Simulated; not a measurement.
The electronic bands computed for SiC wire along [111], 14 atoms a period, H-terminated.

Computed with an electronic-structure code: DFT r2SCAN, plane waves, PAW; bands of a perfect wire at the PBE geometry; PAW set soft_1. Run with cutoff 500 eV, 1×1×8 k-mesh, Fermi-Dirac occupations, smearing width 0.05 eV, PAW set soft 1.

The electronic bands at the labelled points (eV, zero at the Fermi level; v1 is the highest filled band, c1 the lowest empty one):

| point | v4 | v3 | v2 | v1 | c1 | c2 | c3 | c4 |
| --- | --- | --- | --- | --- | --- | --- | --- | --- |
| Γ | -3.57 | -3.16 | -3.15 | -2.67 | 2.69 | 2.71 | 2.96 | 3.54 |
| halfway | -3.46 | -3.15 | -3.14 | -2.88 | 2.91 | 2.93 | 2.97 | 3.47 |
| Z | -3.41 | -3.37 | -3.13 | -3.13 | 2.90 | 3.26 | 3.29 | 3.39 |

Question: What are the main numbers here, and why do they look so?

The path shows a direct gap of 5.36 eV (valence top at Γ, conduction bottom at Γ). The 74 valence electrons fill 37 bands exactly, which allows a gap.

Measured cost: 3.8 min on 4 threads of Intel Xeon Platinum 8223CL at 3.00GHz (Skylake/Cascade Lake), shared host (SCF and bands, r2SCAN, Si7H18C7, 32 atoms, k-mesh 1×1×8, cutoff 500 eV).

[Hosts, paths, dates, database ids (printed as entryN), source tags and the programs' standing remarks are cut or masked in the printed files.]
